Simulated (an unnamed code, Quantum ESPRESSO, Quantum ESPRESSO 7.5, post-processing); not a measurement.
# Gate doping of 1T-CaClBr, 1 layer

Aim: where the induced charge goes and how the bands change when 1T-CaClBr, 1 layer is doped by a gate.

Main program and level: Quantum ESPRESSO 7.5; plane-wave DFT, PBEsol, GBRV ultrasoft pseudopotentials (geometry by the unnamed code with PAW datasets; geometry under PBE).

Most raw output is cut from this account.

## Step 1: Set-up

The cell holds 3 atoms: 1 Br, 1 Ca and 1 Cl. Cell: a = 4.016 Å, b = 4.016 Å, c = 25.135 Å, α = 90.0°, β = 90.0°, γ = 120.0°. It derives from CaClBr. Vacuum lies along c.

This sheet is a model structure: its symmetry is held, and its stability is not tested here.

## Step 2: Relaxation with the unnamed code

A relaxation in the unnamed code fixes the structure of this slab for the runs on it.

input.yaml reads:

```yaml
crystal:
  lattice:
    - [4.016226, 0.0, 0.0]
    - [-2.008113, 3.4781537433, 0.0]
    - [0.0, 0.0, 25.1347903358]
  atoms:
    - { symbol: Br, position: [0.6666666667, 0.3333333333, 0.4376404121] }
    - { symbol: Ca, position: [0.0, 0.0, 0.5064011333] }
    - { symbol: Cl, position: [0.3333333333, 0.6666666667, 0.5623595879] }
kpoints:
  mp_grid: { grid: [12, 12, 1] }
hamiltonian:
  xc: pbe
scf:
  occupations: { method: fermi_dirac, width: 0.05 }
  convergence: { dr2_threshold: 1.0e-08 }
efield:
  axis: 3
  dipole_correction: true
  ramp_position: 0.97
  ramp_width: 0.04
relax:
  f_tol: 0.01
  cell: { fix: [c, alpha, beta] }
output:
  write_potential: true
  write_density: true
  volumetric_format: npy
```

Run with:

```console
> dft run input.yaml --threads 4 --pin off --max-ram 8192MiB --backend cpu --events-out ev --progress --plain --runs-dir out
```

Run time: 14 s. Hardware: 4 threads of AMD EPYC 7R43, shared host; peak memory 0.7 GiB; 54 s of CPU time.

Step by step:

```
step  energy less that of the first step (eV)  largest force component (eV/Å)  pressure (GPa)  volume (Å³)
   1                                   0.0000                          0.3423            0.43       351.11
   2                                  -0.0486                          0.1699            0.22       366.71
   3                                  -0.0650                          0.0923            0.11       380.81
   4                                  -0.0663                          0.0609           -0.05       385.25
   5                                  -0.0670                          0.0020            0.00       385.01
  6*                                  -0.0673                          0.0020            0.00       385.01
```

Relaxation steps marked * repeat the geometry before them on a plane-wave basis chosen anew for their cell, so energy and pressure can jump there.

```
cell as run  before  after  change
      a (Å)   4.016  4.206  +4.7 %
      b (Å)   4.016  4.206  +4.7 %
```

The atoms that moved most (Å, along periodic axes as changes of fractional coordinates times the final cell, across vacuum about the mean position):

```
atom     dx     dy      dz  length
 Br1  0.000  0.000   0.098   0.098
 Cl3  0.000  0.000  -0.075   0.075
 Ca2  0.000  0.000  -0.024   0.024
```

Final coordinates:

```xyz
3
Lattice="4.2056 0.0000 0.0000 -2.1028 3.6422 0.0000 0.0000 0.0000 25.1348" Properties=species:S:1:pos:R:3
Br    2.1028    1.2141   11.0985
Ca    0.0000    0.0000   12.7044
Cl    0.0000    2.4281   14.0601
```

Read from the output:

| Property | Result |
| --- | --- |
| free energy | -5686.2356 eV |
| Fermi energy | -2.802 eV |
| gap by band count | 5.207 eV |
| symmetry operations | 6 |
| dipole along the normal | 0.02384 e·Å |
| vacuum level at the upper face over a Fermi level inside the gap | 4.907 eV |
| vacuum level at the lower face over a Fermi level inside the gap | 5.188 eV |

## Step 3: SCF with pw.x: neutral sheet, no gate

The neutral sheet is the reference for densities and bands.

Level of this step: plane-wave DFT, PBEsol, GBRV ultrasoft pseudopotentials (Quantum ESPRESSO 7.5).

g0.in reads:

```
&control
  prefix = 'g0'
  outdir = './out'
  pseudo_dir = './pseudo'
  calculation = 'scf'
  tprnfor = .true.
  tefield = .true.
  dipfield = .true.
/
&system
  ibrav = 0
  nat = 3
  ntyp = 3
  ecutwfc = 40
  ecutrho = 200
  occupations = 'smearing'
  smearing = 'fd'
  degauss = 0.004
  edir = 3
  emaxpos = 0.218756
  eopreg = 0.01
  eamp = 0.0
  nbnd = 18
/
&electrons
  conv_thr = 1e-07
  mixing_beta = 0.4
  electron_maxstep = 120
  mixing_mode = 'local-TF'
/
ATOMIC_SPECIES
  Br  79.9040  br_pbesol_v1.4.uspp.F.UPF
  Ca  40.0780  ca_pbesol_v1.uspp.F.UPF
  Cl  35.4500  cl_pbesol_v1.4.uspp.F.UPF
CELL_PARAMETERS angstrom
  4.20563294482414 0.00000000000000 0.00000000000000
  -2.10281647241207 3.64218496921046 0.00000000000000
  0.00000000000000 0.00000000000000 25.13479033580000
ATOMIC_POSITIONS crystal
  Br  0.666666666667 0.333333333333 0.441558852180
  Ca  -0.000000000000 -0.000000000000 0.505452596679
  Cl  0.333333333333 0.666666666667 0.559389684440
K_POINTS automatic
  12 12 1 0 0 0
```

Run with:

```console
> OMP_NUM_THREADS=1 mpirun -n 4 pw.x -nk 4 -in g0.in > g0.out
```

Numbers from this step:

```
free energy                          : -2027.8854 eV
Fermi energy                         : -1.770 eV
dipole along the normal              : 0.02405 e·Å
valence top, on the run's zero       : -5.366 eV
conduction bottom, on the run's zero : -0.2253 eV
gap by band count                    : 5.141 eV
```

The run needed 17 iterations to bring the estimated error under 1e-07 Ry.

## Step 4: Valence density

The density shows how far the electrons spill into the vacuum.

g0.rho.in reads:

```
&inputpp
  prefix = 'g0'
  outdir = './out'
  filplot = 'g0.rho.dat'
  plot_num = 0
/
```

Run with:

```console
> OMP_NUM_THREADS=1 mpirun -n 4 pp.x -in g0.rho.in > g0.rho.out
```

Numbers from this step:

| Item | Value |
| --- | --- |
| electrons by integration | 24.00 e |

Mean over planes. The valence density, planar mean by z:

```csv
z (Å),"valence density, planar mean (e/Å³)"
7,4.2e-6
8,1.0e-4
9,0.00260
10,0.0634
11,0.285
12,0.257
13,0.504
14,0.321
15,0.0831
16,0.00299
17,1.1e-4
18,4.2e-6
```

Valence density in the ca plane at fractional y = 0.333, with atoms of Br within 0.2 Å of it. It is the smooth field of the valence electrons, not physical close to the nuclei.

Ten steps, logarithmic in the rise over the least value, from '0' (0.0 e/Å³) to '9' (1.8 e/Å³), each cell a mean:
```
00000000000000012356765433333221000000000000
00000000000000013578887532222110000000000000
00000000000000014688888642111100000000000000
00000000000000024788988642111000000000000000
00000000000000014688888642111100000000000000
00000000000000013578887532222210000000000000
00000000000000002346665433333321000000000000
00000000000000001123443334455432100000000000
00000000000000000112222344555542100000000000
00000000000000000112223344555542100000000000
00000000000000001234443334444432100000000000
```
Columns run along c (16.0 Å, from fractional 0.16 to 0.79 of the cell), rows up along a (4.2 Å). Atoms in or near the plane, at fractional coordinates: Br at (0.44, 0.67).

## Step 5: Potential by pp.x

The neutral sheet's potential is written as the reference.

g0.pot.in reads:

```
&inputpp
  prefix = 'g0'
  outdir = './out'
  filplot = 'g0.pot.dat'
  plot_num = 11
/
```

Run with:

```console
> OMP_NUM_THREADS=1 mpirun -n 4 pp.x -in g0.pot.in > g0.pot.out
```

## Step 6: Band structure: neutral sheet, no gate

The density is frozen and the levels are solved along a path.

g0.bands.in, as its differences from the input of step 3:

```diff
@@ -1,7 +1,6 @@
 &control
-  prefix = 'g0'
+  prefix = 'g0.bands'
   outdir = './out'
   pseudo_dir = './pseudo'
-  calculation = 'scf'
-  tprnfor = .true.
+  calculation = 'bands'
   tefield = .true.
@@ -42,3 +41,7 @@
   Cl  0.333333333333 0.666666666667 0.559389684440
-K_POINTS automatic
-  12 12 1 0 0 0
+K_POINTS crystal_b
+4
+  0.0000000000 0.0000000000 0.0000000000 14
+  0.5000000000 0.0000000000 0.0000000000 14
+  0.3333333333 0.3333333333 0.0000000000 14
+  0.0000000000 0.0000000000 0.0000000000 1
```

Run with:

```console
> cp -r out/g0.save out/g0.bands.save
> cp out/g0.xml out/g0.bands.xml
> OMP_NUM_THREADS=1 mpirun -n 4 pw.x -nk 4 -in g0.bands.in > g0.bands.out
```

This step gave:

```
valence top, on the run's zero       : -5.364 eV
conduction bottom, on the run's zero : -0.2238 eV
```

Band numbers count within the set of bands kept for display. The electronic bands at the labelled points (eV, zero at the highest filled level of the SCF mesh; v1 is the highest filled band, c1 the lowest empty one):

```
  point     v4     v3     v2     v1    c1    c2    c3    c4
      Γ  -1.26  -0.27   0.00   0.00  5.38  5.83  5.83  6.35
halfway  -1.26  -0.73  -0.21  -0.16  5.41  6.36  6.36  6.60
      M  -1.26  -0.80  -0.40  -0.39  5.14  6.64  6.90  7.41
halfway  -1.39  -0.78  -0.59  -0.40  5.50  6.45  6.64  7.32
      K  -1.48  -0.78  -0.72  -0.43  6.10  6.13  6.42  7.30
halfway  -1.31  -0.79  -0.33  -0.18  5.67  5.95  6.66  6.77
      Γ  -1.26  -0.27   0.00   0.00  5.38  5.83  5.83  6.35
```

Along this path the valence top lies at Γ and the conduction bottom at M.

## Step 7: Ground state: charge -0.0559 e against a gate

gate = .true. adds a charged plate at zgate that balances tot_charge; a barrier (block_1 to block_2, block_height) keeps the electrons off it, and dipfield leaves the far side free of field. Negative tot_charge adds electrons. The total energies that the log prints beside a gate are not used here.

g1.in, as its differences from the input of step 3:

```diff
@@ -1,3 +1,3 @@
 &control
-  prefix = 'g0'
+  prefix = 'g1'
   outdir = './out'
@@ -8,2 +8,3 @@
   dipfield = .true.
+  gate = .true.
 /
@@ -22,2 +23,8 @@
   eamp = 0.0
+  zgate = 0.230756
+  block = .true.
+  block_1 = 0.151185
+  block_2 = 0.310327
+  block_height = 2.0
+  tot_charge = -0.0559
   nbnd = 18
@@ -29,2 +36,3 @@
   mixing_mode = 'local-TF'
+  startingpot = 'file'
 /
```

Run with:

```console
> cp -r out/g0.save out/g1.save
> OMP_NUM_THREADS=1 mpirun -n 4 pw.x -nk 4 -in g1.in > g1.out
```

Numbers from this step:

```
Fermi energy : 0.0045 eV
```

The run needed 15 iterations to bring the estimated error under 1e-07 Ry.

## Step 8: Valence density

g1.rho.in reads:

```
&inputpp
  prefix = 'g1'
  outdir = './out'
  filplot = 'g1.rho.dat'
  plot_num = 0
/
```

Run with:

```console
> OMP_NUM_THREADS=1 mpirun -n 4 pp.x -in g1.rho.in > g1.rho.out
```

Read from the output:

| Item | Value |
| --- | --- |
| electrons by integration | 24.06 e |

The density integrates to 24.056 electrons, as the 24.06 of the input ask.

## Step 9: Electrostatic potential

The potential should show the barrier, the kink at the plate, the step of the dipole correction and a flat far side.

g1.pot.in reads:

```
&inputpp
  prefix = 'g1'
  outdir = './out'
  filplot = 'g1.pot.dat'
  plot_num = 11
/
```

Run with:

```console
> OMP_NUM_THREADS=1 mpirun -n 4 pp.x -in g1.pot.in > g1.pot.out
```

Electrostatic potential energy of an electron, with the sawtooth; zero at the Fermi level. Table of potential energy, planar mean by z:

z (Å), potential energy, planar mean (eV) and a bar from the least value:
```
      0.0        2.5 ##########
      0.5        2.5 ##########
      1.0        2.5 ##########
      1.5        2.5 ##########
      2.0        2.5 ##########
      2.5        2.5 ##########
      3.0        2.5 ##########
      3.5        2.5 ##########
      4.0       23.3 #########################
      4.5       29.7 ##############################
      5.0       29.7 ##############################
      5.5       29.4 ##############################
      6.0       27.0 ############################
      6.5       27.3 ############################
      7.0       27.6 ############################
      7.5       27.2 ############################
      8.0        1.1 #########
      8.5        1.4 #########
      9.0        1.7 #########
      9.5        1.8 #########
     10.0        1.2 #########
     10.5       -2.2 ######
     11.0        3.3 ##########
     11.5       -2.9 ######
     12.0       -5.2 ####
     12.5      -10.3 
     13.0       -9.6 #
     13.5       -6.4 ###
     14.0      -10.9 
     14.5       -4.4 #####
     15.0        1.1 #########
     15.5        2.2 ##########
     16.0        2.5 ##########
     16.5        2.5 ##########
     17.0        2.5 ##########
     17.5        2.5 ##########
     18.0        2.5 ##########
     18.5        2.5 ##########
     19.0        2.5 ##########
     19.5        2.5 ##########
     20.0        2.5 ##########
     20.5        2.5 ##########
     21.0        2.5 ##########
     21.5        2.5 ##########
     22.0        2.5 ##########
     22.5        2.5 ##########
     23.0        2.5 ##########
     23.5        2.5 ##########
     24.0        2.5 ##########
     24.5        2.5 ##########
     25.0        2.5 ##########
```

## Step 10: Induced charge

Table of planar mean by z:

```
z (Å)  planar mean (e/Å³)
  6.0             -1.8e-7
  6.5             -8.5e-7
  7.0             -3.8e-6
  7.5             -1.2e-5
  8.0              1.3e-5
  8.5              1.2e-4
  9.0              4.4e-4
  9.5             0.00118
 10.0             0.00213
 10.5             0.00162
 11.0              6.8e-4
 11.5              2.4e-4
 12.0             -3.5e-4
 12.5              1.2e-4
 13.0              3.3e-4
 13.5              5.5e-4
 14.0              3.3e-4
 14.5              4.1e-5
 15.0             -6.5e-5
 15.5             -3.6e-5
 16.0             -1.0e-5
 16.5             -1.9e-6
 17.0             -4.0e-8
```

Running integral, electrons below z against z:

| z (Å) | running integral, electrons below z (e/Å²) |
| --- | --- |
| 6 | -7.1e-8 |
| 7 | -1.5e-6 |
| 8 | -6.8e-6 |
| 9 | 1.8e-4 |
| 10 | 0.00149 |
| 11 | 0.00297 |
| 12 | 0.00308 |
| 13 | 0.00318 |
| 14 | 0.00364 |
| 15 | 0.00369 |
| 16 | 0.00365 |
| 17 | 0.00365 |
| 18 | 0.00365 |
| 19 | 0.00365 |
| 20 | 0.00365 |
| 21 | 0.00365 |
| 22 | 0.00365 |
| 23 | 0.00365 |
| 24 | 0.00365 |
| 25 | 0.00365 |

## Step 11: SCF with pw.x: charge 0.0559 e against a gate

g2.in, as its differences from the input of step 7:

```diff
@@ -1,3 +1,3 @@
 &control
-  prefix = 'g1'
+  prefix = 'g2'
   outdir = './out'
@@ -28,3 +28,3 @@
   block_height = 2.0
-  tot_charge = -0.0559
+  tot_charge = 0.0559
   nbnd = 18
```

Run with:

```console
> cp -r out/g1.save out/g2.save
> OMP_NUM_THREADS=1 mpirun -n 4 pw.x -nk 4 -in g2.in > g2.out
```

Hardware: 4 MPI ranks.

Read from the output:

* Fermi energy: -5.544 eV

## Step 12: Density by pp.x

g2.rho.in reads:

```
&inputpp
  prefix = 'g2'
  outdir = './out'
  filplot = 'g2.rho.dat'
  plot_num = 0
/
```

Run with:

```console
> OMP_NUM_THREADS=1 mpirun -n 4 pp.x -in g2.rho.in > g2.rho.out
```

Numbers from this step:

| Item | Value |
| --- | --- |
| electrons by integration | 23.94 e |

## Step 13: Potential by pp.x

plot_num = 11 writes the bare and Hartree potential. It leaves out exchange and correlation, which fade slowly, so it flattens close to the surface.

g2.pot.in reads:

```
&inputpp
  prefix = 'g2'
  outdir = './out'
  filplot = 'g2.pot.dat'
  plot_num = 11
/
```

Run with:

```console
> OMP_NUM_THREADS=1 mpirun -n 4 pp.x -in g2.pot.in > g2.pot.out
```

## Step 14: Band structure: charge 0.0559 e against a gate

g2.bands.in, as its differences from the input of step 6:

```diff
@@ -1,3 +1,3 @@
 &control
-  prefix = 'g0.bands'
+  prefix = 'g2.bands'
   outdir = './out'
@@ -7,2 +7,3 @@
   dipfield = .true.
+  gate = .true.
 /
@@ -21,2 +22,8 @@
   eamp = 0.0
+  zgate = 0.230756
+  block = .true.
+  block_1 = 0.151185
+  block_2 = 0.310327
+  block_height = 2.0
+  tot_charge = 0.0559
   nbnd = 18
```

Run with:

```console
> cp -r out/g2.save out/g2.bands.save
> cp out/g2.xml out/g2.bands.xml
> OMP_NUM_THREADS=1 mpirun -n 4 pw.x -nk 4 -in g2.bands.in > g2.bands.out
```

Hardware: 4 MPI ranks.

This step gave:

```
valence top, on the run's zero       : -5.605 eV
conduction bottom, on the run's zero : -0.4723 eV
gap by band count                    : 5.132 eV
```

Band numbers count within the set of bands kept for display. Electronic bands along the path, in eV, zero at the Fermi level; v1 is the highest filled band, c1 the lowest empty one:

| point | v4 | v3 | v2 | v1 | c1 | c2 | c3 | c4 |
| --- | --- | --- | --- | --- | --- | --- | --- | --- |
| Γ | -1.37 | -0.30 | -0.06 | -0.06 | 5.36 | 5.75 | 5.75 | 6.30 |
| halfway | -1.37 | -0.77 | -0.27 | -0.20 | 5.34 | 6.28 | 6.29 | 6.54 |
| M | -1.38 | -0.88 | -0.44 | -0.42 | 5.07 | 6.56 | 6.81 | 7.38 |
| halfway | -1.50 | -0.86 | -0.64 | -0.41 | 5.43 | 6.38 | 6.56 | 7.25 |
| K | -1.56 | -0.83 | -0.80 | -0.44 | 6.02 | 6.05 | 6.33 | 7.24 |
| halfway | -1.43 | -0.83 | -0.38 | -0.22 | 5.60 | 5.88 | 6.57 | 6.71 |
| Γ | -1.37 | -0.30 | -0.06 | -0.06 | 5.36 | 5.75 | 5.75 | 6.30 |

Along this path the valence top lies at Γ and the conduction bottom at M.

## Step 15: Induced charge

Table of planar mean by z:

```csv
z (Å),planar mean (e/Å³)
6.0,-1.8e-7
6.5,-8.6e-7
7.0,-4.1e-6
7.5,-1.7e-5
8.0,-4.6e-5
8.5,-1.3e-4
9.0,-3.9e-4
9.5,-0.00106
10.0,-0.00203
10.5,-0.00179
11.0,-0.00122
11.5,-7.2e-4
12.0,1.2e-4
12.5,2.6e-4
13.0,4.8e-5
13.5,-1.6e-4
14.0,-7.4e-5
14.5,-7.2e-5
15.0,-3.6e-5
15.5,-7.3e-6
16.0,-1.1e-6
16.5,-5.9e-8
```

Table of running integral, electrons below z by z:

| z (Å) | running integral, electrons below z (e/Å²) |
| --- | --- |
| 6.5 | -3.3e-7 |
| 7.0 | -1.6e-6 |
| 7.5 | -7.0e-6 |
| 8.0 | -2.4e-5 |
| 8.5 | -6.9e-5 |
| 9.0 | -2.1e-4 |
| 9.5 | -5.9e-4 |
| 10.0 | -0.00142 |
| 10.5 | -0.00244 |
| 11.0 | -0.00312 |
| 11.5 | -0.00358 |
| 12.0 | -0.00368 |
| 12.5 | -0.00355 |
| 13.0 | -0.00348 |
| 13.5 | -0.00353 |
| 14.0 | -0.00358 |
| 14.5 | -0.00361 |
| 15.0 | -0.00364 |
| 15.5 | -0.00365 |
| 16.0 | -0.00365 |
| 16.5 | -0.00365 |
| 17.0 | -0.00365 |
| 17.5 | -0.00365 |
| 18.0 | -0.00365 |
| 18.5 | -0.00365 |
| 19.0 | -0.00365 |
| 19.5 | -0.00365 |
| 20.0 | -0.00365 |
| 20.5 | -0.00365 |
| 21.0 | -0.00365 |
| 21.5 | -0.00365 |
| 22.0 | -0.00365 |
| 22.5 | -0.00365 |
| 23.0 | -0.00365 |
| 23.5 | -0.00365 |
| 24.0 | -0.00365 |
| 24.5 | -0.00365 |
| 25.0 | -0.00365 |

## Step 16: Ground state: charge -0.1397 e against a gate

g3.in, as its differences from the input of step 11:

```diff
@@ -1,3 +1,3 @@
 &control
-  prefix = 'g2'
+  prefix = 'g3'
   outdir = './out'
@@ -28,3 +28,3 @@
   block_height = 2.0
-  tot_charge = 0.0559
+  tot_charge = -0.1397
   nbnd = 18
```

Run with:

```console
> cp -r out/g2.save out/g3.save
> OMP_NUM_THREADS=1 mpirun -n 4 pw.x -nk 4 -in g3.in > g3.out
```

Hardware: 4 MPI ranks.

This step gave:

| Quantity | Value |
| --- | --- |
| Fermi energy | 0.3682 eV |

## Step 17: Density by pp.x

g3.rho.in reads:

```
&inputpp
  prefix = 'g3'
  outdir = './out'
  filplot = 'g3.rho.dat'
  plot_num = 0
/
```

Run with:

```console
> OMP_NUM_THREADS=1 mpirun -n 4 pp.x -in g3.rho.in > g3.rho.out
```

This step gave:

| Property | Result |
| --- | --- |
| electrons by integration | 24.14 e |

## Step 18: Potential by pp.x

g3.pot.in reads:

```
&inputpp
  prefix = 'g3'
  outdir = './out'
  filplot = 'g3.pot.dat'
  plot_num = 11
/
```

Run with:

```console
> OMP_NUM_THREADS=1 mpirun -n 4 pp.x -in g3.pot.in > g3.pot.out
```

Each curve counts from the Fermi level of its own run.

The potential energy (3.6×10¹³ electrons per cm²) oscillates, so the rows of the table below give means over windows of 2.33 Å about each position, cut where the curve ends. Its maxima inside the range that stand out by 2 % of the span (Å: eV): 5.4: 29.7, 7.4: 27.9, 11.1: 3.71, 13.4: -6.27. Its minima: 5.8: 26.9, 10.6: -2.35, 12.7: -11.3, 14.0: -10.9.

The runs together. The potential energy by z; means over each step:

| z (Å) | 3.6×10¹³ electrons per cm² (eV) | 3.6×10¹³ holes per cm² (eV) | 9.1×10¹³ electrons per cm² (eV) |
| --- | --- | --- | --- |
| 1.17 | 2.50 | 7.41 | 2.60 |
| 3.50 | 11.1 | 16.0 | 11.2 |
| 5.83 | 28.2 | 36.3 | 26.0 |
| 8.16 | 9.14 | 17.1 | 7.13 |
| 10.48 | 0.473 | 6.01 | 0.0983 |
| 12.82 | -8.09 | -3.09 | -8.10 |
| 15.14 | -0.917 | 3.99 | -0.826 |
| 17.48 | 2.50 | 7.41 | 2.60 |
| 19.80 | 2.50 | 7.41 | 2.60 |
| 22.13 | 2.50 | 7.41 | 2.60 |
| 24.46 | 2.50 | 7.41 | 2.60 |

[end of part 1 of 2]

[Logs are printed without paths, hosts, clocks, repeated set-up lines and the standing remarks that a program may print on its own settings, such as how far it seeks lower states.]

[Hosts, paths, dates, database ids (printed as entryN), source tags and the programs' standing remarks are cut or masked in the printed files.]

[Maps of the electrostatic potential energy from the unnamed code leave out the sawtooth potential of an applied field or a dipole correction, so their vacuum need not be flat; planar profiles and work functions include it.]
